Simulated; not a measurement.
# Scatterers in a linear Hg chain, part 3 of 4

Wanted: T(E), conductance and thermopower of the chain with each of a few defects.

DFT PBE, plane waves, PAW; relaxation of a chain's period (the session's first sound run).

So far. Step 3 (The wire at its relaxed period): At the computed energy nearest the Fermi level there are 0 channels a spin, and the thermal average gives 5.3e-27 G₀; the gap is 3.23 eV. Step 4 (Relaxing the junction): The largest force component on a free atom ends at 0.016 eV/Å, under the limit of 0.03. S ends nearest to Hg at 2.39 Å and Hg at 2.40 Å. 2 atoms of the wire itself, hydrogen apart, moved by over 0.45 Å, up to 0.78 Å.

## 5. Transmission, 14 atoms, defect S placed at the side, bridge site

This step: DFT PBE, plane waves, PAW; transmission of a junction in a chain.

The cell is now read as a scatterer between two semi-infinite leads, named by two sites one period apart. The scattering states in its self-consistent potential are matched to the leads' states at each energy. One point across is taken, as for a wire in vacuum.

Contents of input.yaml:

```yaml
crystal:
  lattice:
    - [7.5, 0.0, 0.0]
    - [0.0, 7.5, 0.0]
    - [0.0, 0.0, 45.9735085135]
  atoms:
    - { symbol: Hg, position: [0.5, 0.5, 0.0] }
    - { symbol: Hg, position: [0.5, 0.5, 0.076923077] }
    - { symbol: Hg, position: [0.5, 0.5, 0.153846154] }
    - { symbol: Hg, position: [0.5, 0.5, 0.230769231] }
    - { symbol: Hg, position: [0.5, 0.5200772378, 0.3110139145] }
    - { symbol: Hg, position: [0.5, 0.5314304212, 0.3824266853] }
    - { symbol: Hg, position: [0.5, 0.5390654933, 0.4458860708] }
    - { symbol: Hg, position: [0.5, 0.5480843997, 0.5500747613] }
    - { symbol: Hg, position: [0.5, 0.5477271885, 0.613580629] }
    - { symbol: Hg, position: [0.5, 0.5356498566, 0.6854781748] }
    - { symbol: Hg, position: [0.5, 0.5, 0.769230769] }
    - { symbol: Hg, position: [0.5, 0.5, 0.846153846] }
    - { symbol: Hg, position: [0.5, 0.5, 0.923076923] }
    - { symbol: S, position: [0.5, 0.5462323899, 0.4979474421] }
kpoints:
  mp_grid: { grid: [1, 1, 3] }
scf:
  occupations: { method: fermi_dirac, width: 0.05 }
hamiltonian:
  xc: pbe
output:
  transmission:
    e_range: [-2, 2]
    de: 0.035
    kmesh: [1, 1]
    reduced_basis: true
    leads: [[12, 0]]
  dos: { projected: true, e_range: [-4, 3] }
  write_potential: true
  write_density: true
  volumetric_format: npy
  elf: true
```

Started as:

```bash
$ dft run input.yaml --threads 4 --pin off --max-ram 8192MiB --backend cpu --events-out ev --progress --plain --runs-dir out
```

Numbers of over 12 decimals in the logs are rounded to 6 here.

The log of the run:

```text
[...]
Crystal: 14 atoms, lattice volume = 2586.010 Å³
Basis set: ecut = 420 eV, 50617 PW (Γ)
Bands: 160, of which v1, the nominal top of the filled ones, is band 133 counted from 1 (132 counted from 0)
Symmetry: 2 space group operations
[...]
k-points: 2 of 3 (time reversal used)
[...]
SCF iter   1: F=—  HF=-180474.166909 eV  |F-HF|=—  |Δ(HF+E_count)|=         —  Δρ=1.41e-3  dr2=3.70e-1  ethr=1.77e-3  ⟨swp⟩=7.5  Hψ=1397  notcnv=0  defer=14
[...]
SCF iter   9: F=-180474.098016 eV  HF=-180474.098016 eV  |F-HF|=6.00e-9  |Δ(HF+E_count)|=   1.28e-7  Δρ=8.16e-7  dr2=2.37e-8  ethr=3.76e-11  ⟨swp⟩=23.0  Hψ=1836  notcnv=0
SCF 1 converged in 9 iterations: F = -180474.098016 eV  dr2 = 2.37e-8
[...]
transmission: 58 of 348 steps passed
transmission: 116 of 348 steps passed
[...]
transmission: 348 of 348 steps passed
WARN: The output density's exchange-correlation potential varies sharply where the density is thin. Do not read a vacuum level from v_tot or v_xc, or from such a field of the output density. On a cell that repeats whose density bears no net charge and no dipole along the vacuum's axis use v_es (v_loc + v_h of the components); under efield.dipole_correction with no amplitude use v_es + v_field, which holds any externa [...]
Second SCF, for the conductance: iteration 1, dr2 4.471e-8 eV
Second SCF, for the conductance: iteration 2, dr2 1.966e-8 eV
Second SCF, for the conductance: iteration 3, dr2 1.874e-8 eV
transmission: 58 of 348 steps passed
transmission: 116 of 348 steps passed
[...]
transmission: 348 of 348 steps passed
SCF converged after 9 iterations
Free energy (F): -180474.098016 eV
[...]
Internal energy: -180474.097883 eV  (E = F + TS)
E sigma→0 (E₀):  -180474.097950 eV
Entropy (-TS):   -0.000133 eV (-0.010 meV/atom)
Fermi energy:    -1.708006 eV
[...]
--- Band table (eV) ---
  k-point 0: bands = [... 129 lower, -3.6414, -2.7457, -2.2287, -2.2283, -1.2253, -0.0682, 0.2932, 0.4849, ... 23 higher]
  k-point 1: bands = [... 129 lower, -3.6165, -2.7490, -2.2287, -2.2283, -1.2205, -0.1228, 0.4314, 0.4779, ... 23 higher]
--- Transmission ---
  basis      : 497 plane waves across, 58 finite elements along
  points     : 1, standing for a mesh of 1 x 1
[...]
crystal 0  : Hg1, at the sites [12, 0], period 3.5364 Å, over 24.75 Å; its Hamiltonian steps by up to 3.3 meV
[...]
filled         : 174.9 meV over the level at which it is neutral
    channels       : 0.000000e0 a spin
[...]
slowest decay  : 0.1815 /Å at (0.0000, 0.0000)
  junction   : crystal 0 to crystal 0, 1.77 to 44.21 Å
    transmission   : 0.000000e0 a spin
    error estimate : 0.000000e0 a spin from the reduction of the transverse basis, at the most 5.210585e-5 at 1.885000 eV
    conductance    : 3.5835e-12 S/m² at 300 K (3.5864e-12 on every other energy)
    error estimate : 0.1 % from the energy spacing and 0.0 % from band edges of the leads and from resonances (wavevectors taken as independent; lower de), 0.1 % from the reduction of the transverse basis, 27.1 % from the steps of its leads' Hamiltonians or their offsets (lay more layers), 99.8 % from the distance to neutral
    resistance     : 2.7612e23 Ω µm² beyond half of each lead's own
```

Elapsed: 84 s, on 4 threads of Intel Xeon Platinum 8259CL at 2.50GHz (Skylake/Cascade Lake), shared host; peak memory 3.6 GiB; 5.1 min of CPU time.

Numbers from this step:

```yaml
transmission_at_the_energy_nearest_the_fermi_level_one_spin: 0
step_of_the_lead_s_hamiltonian: 3.3 meV
slowest_decay_in_the_lead_at_the_energy_nearest_the_fermi_level: 0.1815 Å⁻¹
conductance_of_the_junction: 2.60e-26 G₀
```

Transmission, one spin against energy, zero at the Fermi level:

```
energy (eV)  transmission, one spin
      -2.00                  0.0579
      -1.90                  0.0316
      -1.79                 0.00712
      -1.69                       0
      -1.58                       0
      -1.48                       0
      -1.37                       0
      -1.23                       0
      -1.12                       0
      -1.02                       0
      -0.92                       0
      -0.81                       0
      -0.70                       0
      -0.60                       0
      -0.49                       0
      -0.39                       0
      -0.28                       0
      -0.18                       0
      -0.07                       0
      -0.01                       0
       0.07                       0
       0.17                       0
       0.28                       0
       0.38                       0
       0.48                       0
       0.59                       0
       0.69                       0
       0.80                       0
       0.91                       0
       1.01                       0
       1.11                       0
       1.22                       0
       1.36                       0
       1.47                  0.0242
       1.57                  0.0633
       1.68                   0.101
       1.78                   0.139
       1.89                   0.179
       1.99                   0.223
```

Open channels of the lead, one spin against energy, zero at the Fermi level:

```
energy (eV)  open channels of the lead, one spin
      -2.00                                    1
      -1.90                                    1
      -1.79                                    1
      -1.69                                    0
      -1.58                                    0
      -1.48                                    0
      -1.37                                    0
      -1.23                                    0
      -1.12                                    0
      -1.02                                    0
      -0.92                                    0
      -0.81                                    0
      -0.70                                    0
      -0.60                                    0
      -0.49                                    0
      -0.39                                    0
      -0.28                                    0
      -0.18                                    0
      -0.07                                    0
      -0.01                                    0
       0.07                                    0
       0.17                                    0
       0.28                                    0
       0.38                                    0
       0.48                                    0
       0.59                                    0
       0.69                                    0
       0.80                                    0
       0.91                                    0
       1.01                                    0
       1.11                                    0
       1.22                                    0
       1.36                                    0
       1.47                                    1
       1.57                                    1
       1.68                                    1
       1.78                                    1
       1.89                                    1
       1.99                                    1
```

Projected DOS an atom over height of the atomic layer and energy from the Fermi level. Layers: Hg Hg Hg Hg Hg Hg Hg S Hg Hg Hg Hg Hg Hg (hydrogen named only where alone); broadened by a Gaussian of 0.15 eV, since few k-points sample the long cell.

Values in states/eV, 22 rows by 14 columns, each cell a mean:
```
0.00 0.00 0.00 0.00 0.00 0.01 0.01 0.01 0.01 0.00 0.00 0.00 0.00 0.00
0.00 0.00 0.00 0.00 0.00 0.00 0.00 0.00 0.00 0.00 0.00 0.00 0.00 0.00
0.00 0.00 0.00 0.00 0.00 0.01 0.03 0.07 0.03 0.01 0.00 0.00 0.00 0.00
0.00 0.00 0.00 0.01 0.04 0.13 0.42 0.83 0.42 0.13 0.04 0.00 0.00 0.00
0.00 0.00 0.00 0.01 0.05 0.16 0.52 1.03 0.53 0.16 0.05 0.01 0.00 0.00
0.00 0.00 0.00 0.00 0.01 0.02 0.07 0.14 0.07 0.02 0.01 0.00 0.00 0.00
0.00 0.00 0.00 0.00 0.00 0.00 0.01 0.49 0.01 0.00 0.00 0.00 0.00 0.00
0.00 0.00 0.00 0.00 0.00 0.00 0.09 5.96 0.09 0.00 0.00 0.00 0.00 0.00
0.00 0.00 0.00 0.00 0.01 0.04 0.17 7.46 0.17 0.04 0.01 0.00 0.00 0.00
0.00 0.00 0.01 0.04 0.18 0.47 0.74 1.14 0.75 0.47 0.17 0.03 0.01 0.00
0.00 0.01 0.02 0.05 0.23 0.59 0.90 0.23 0.92 0.59 0.21 0.03 0.01 0.00
0.00 0.00 0.00 0.01 0.03 0.08 0.12 0.03 0.12 0.08 0.03 0.01 0.00 0.00
0.19 0.17 0.12 0.06 0.01 0.00 0.01 0.01 0.01 0.00 0.01 0.06 0.12 0.17
0.94 0.86 0.65 0.35 0.08 0.02 0.03 0.03 0.03 0.02 0.07 0.34 0.66 0.87
0.52 0.67 0.91 0.76 0.29 0.06 0.06 0.10 0.05 0.07 0.23 0.72 0.94 0.72
0.38 0.45 0.66 0.84 0.59 0.16 0.08 0.20 0.08 0.18 0.50 0.86 0.73 0.41
0.75 0.54 0.38 0.69 0.88 0.35 0.13 0.35 0.13 0.36 0.96 0.79 0.44 0.43
0.62 0.52 0.62 0.53 0.88 0.38 0.22 0.34 0.21 0.42 1.20 0.63 0.53 0.58
0.56 0.73 0.62 0.70 0.95 0.33 0.29 0.22 0.31 0.31 1.09 0.90 0.48 0.81
0.80 0.93 0.63 1.21 0.65 0.41 0.26 0.28 0.32 0.30 0.71 1.31 0.64 0.92
1.38 1.18 1.48 1.43 0.88 0.47 0.60 0.65 0.51 0.51 0.90 1.36 1.64 1.15
1.82 1.93 1.93 1.22 0.82 0.25 0.59 0.53 0.40 0.40 0.73 0.94 1.87 1.94
```
Columns: height of the atomic layer (Å) from 0 to 42.4 (not evenly spaced); rows upwards: energy from the Fermi level (eV) from -3.98 to 1.47.

ELF in the cb plane at fractional x = 0.500, with atoms of Hg and S within 0.2 Å of it. It is the smooth field of the valence electrons, not physical close to the nuclei.

Values, 11 rows by 16 columns, each cell a mean:
```
0.06 0.02 0.00 0.02 0.02 0.00 0.02 0.02 0.01 0.03 0.01 0.03 0.02 0.00 0.04 0.03
0.17 0.08 0.01 0.11 0.10 0.02 0.11 0.08 0.10 0.24 0.07 0.12 0.10 0.03 0.15 0.11
0.30 0.23 0.06 0.26 0.25 0.10 0.26 0.21 0.30 0.65 0.21 0.25 0.24 0.13 0.30 0.25
0.37 0.33 0.16 0.35 0.36 0.21 0.37 0.33 0.50 0.87 0.38 0.38 0.35 0.24 0.40 0.35
0.52 0.43 0.22 0.47 0.52 0.26 0.49 0.49 0.51 0.37 0.46 0.57 0.43 0.29 0.59 0.43
0.57 0.45 0.22 0.47 0.52 0.26 0.47 0.47 0.53 0.61 0.46 0.51 0.41 0.28 0.52 0.40
0.40 0.36 0.17 0.35 0.37 0.21 0.35 0.32 0.44 0.84 0.34 0.33 0.31 0.21 0.36 0.31
0.32 0.27 0.07 0.25 0.26 0.09 0.23 0.19 0.21 0.52 0.16 0.20 0.19 0.09 0.25 0.19
0.20 0.13 0.02 0.11 0.11 0.02 0.09 0.07 0.06 0.15 0.04 0.07 0.06 0.02 0.10 0.06
0.08 0.03 0.00 0.02 0.02 0.00 0.01 0.01 0.00 0.01 0.00 0.01 0.01 0.00 0.02 0.01
0.05 0.01 0.00 0.01 0.00 0.00 0.00 0.00 0.00 0.00 0.00 0.00 0.00 0.00 0.01 0.01
```
Columns run along c (16.0 Å, from fractional 0.30 to 0.65 of the cell), rows up along b (7.5 Å). Atoms in or near the plane, at fractional coordinates: Hg at (0.31, 0.52), Hg at (0.38, 0.53), Hg at (0.45, 0.54), Hg at (0.55, 0.55), Hg at (0.61, 0.55), S at (0.50, 0.55).

Valence density in the cb plane at fractional x = 0.500, with atoms of Hg and S within 0.2 Å of it. It is the smooth field of the valence electrons, not physical close to the nuclei.

Values in units of 1e0 e/Å³, 11 rows by 16 columns, each cell a mean:
```
 0.0  0.0  0.0  0.0  0.0  0.0  0.0  0.0  0.0  0.0  0.0  0.0  0.0  0.0  0.0  0.0
 0.0  0.0  0.0  0.0  0.0  0.0  0.0  0.0  0.0  0.0  0.0  0.0  0.0  0.0  0.0  0.0
 0.0  0.0  0.0  0.0  0.0  0.0  0.1  0.1  0.0  0.1  0.0  0.1  0.1  0.0  0.1  0.0
 0.5  0.3  0.1  0.5  0.7  0.1  0.8  0.8  0.3  0.6  0.3  1.4  0.7  0.2  1.5  0.6
 6.6  3.1  0.2  4.8  6.8  0.4  6.1  6.4  0.7  0.8  0.7  9.2  4.3  0.6 10.0  3.4
 8.9  4.2  0.2  4.9  6.9  0.3  5.2  5.4  0.6  0.9  0.6  6.3  2.9  0.5  6.8  2.3
 1.3  0.7  0.1  0.6  0.8  0.1  0.5  0.5  0.2  0.4  0.2  0.5  0.3  0.1  0.5  0.2
 0.1  0.0  0.0  0.0  0.0  0.0  0.0  0.0  0.0  0.0  0.0  0.0  0.0  0.0  0.0  0.0
 0.0  0.0  0.0  0.0  0.0  0.0  0.0  0.0  0.0  0.0  0.0  0.0  0.0  0.0  0.0  0.0
 0.0  0.0  0.0  0.0  0.0  0.0  0.0  0.0  0.0  0.0  0.0  0.0  0.0  0.0  0.0  0.0
 0.0  0.0  0.0  0.0  0.0  0.0  0.0  0.0  0.0  0.0  0.0  0.0  0.0  0.0  0.0  0.0
```
Columns run along c (16.0 Å, from fractional 0.30 to 0.65 of the cell), rows up along b (7.5 Å). Atoms in or near the plane, at fractional coordinates: Hg at (0.31, 0.52), Hg at (0.38, 0.53), Hg at (0.45, 0.54), Hg at (0.55, 0.55), Hg at (0.61, 0.55), S at (0.50, 0.55).

Electrostatic potential energy in the cb plane at fractional x = 0.500, with atoms of Hg and S within 0.2 Å of it. With pseudopotentials it is smooth inside the atoms' cores, unlike the true potential.

Ten even steps from '0' (-47 eV) to '9' (4 eV), each cell a mean:
```
99999999999999999999999999999999999999999999
99999999999999999999999999999999999999999999
99999999999999999999999999999999999999999999
99999999999999999999999999999999999999999999
99999999999999999999999999999999999999999999
99999999998899999988899999999998889999988899
87778999876578998755689986789875357898754578
52137899741026887300158732248740004888400048
10004898610003886100037513227610002787100017
00003898610003786100037622227720002787200027
20005899730015887400168853368852026898520258
63357999875468998765789988899987678999876789
88889999988889999988999999999999999999998999
99999999999999999999999999999999999999999999
99999999999999999999999999999999999999999999
99999999999999999999999999999999999999999999
99999999999999999999999999999999999999999999
99999999999999999999999999999999999999999999
99999999999999999999999999999999999999999999
99999999999999999999999999999999999999999999
```
Columns run along c (16.0 Å, from fractional 0.30 to 0.65 of the cell; values clipped at the 3rd and 97th percentile), rows up along b (7.5 Å). Atoms in or near the plane, at fractional coordinates: Hg at (0.31, 0.52), Hg at (0.38, 0.53), Hg at (0.45, 0.54), Hg at (0.55, 0.55), Hg at (0.61, 0.55), S at (0.50, 0.55).

The conductance is 2.6e-26 G₀, with 0 channels a spin open in the lead. The lead's Hamiltonian steps by 3.3 meV, which the program lets pass, though it counts in the error estimate. The largest term of the program's error estimate is 100 %.

[end of part 3 of 4]

[Logs are printed without paths, hosts, clocks, repeated set-up lines and the standing remarks that a program may print on its own settings, such as how far it seeks lower states.]

[Hosts, paths, dates, database ids (printed as entryN), source tags and the programs' standing remarks are cut or masked in the printed files.]
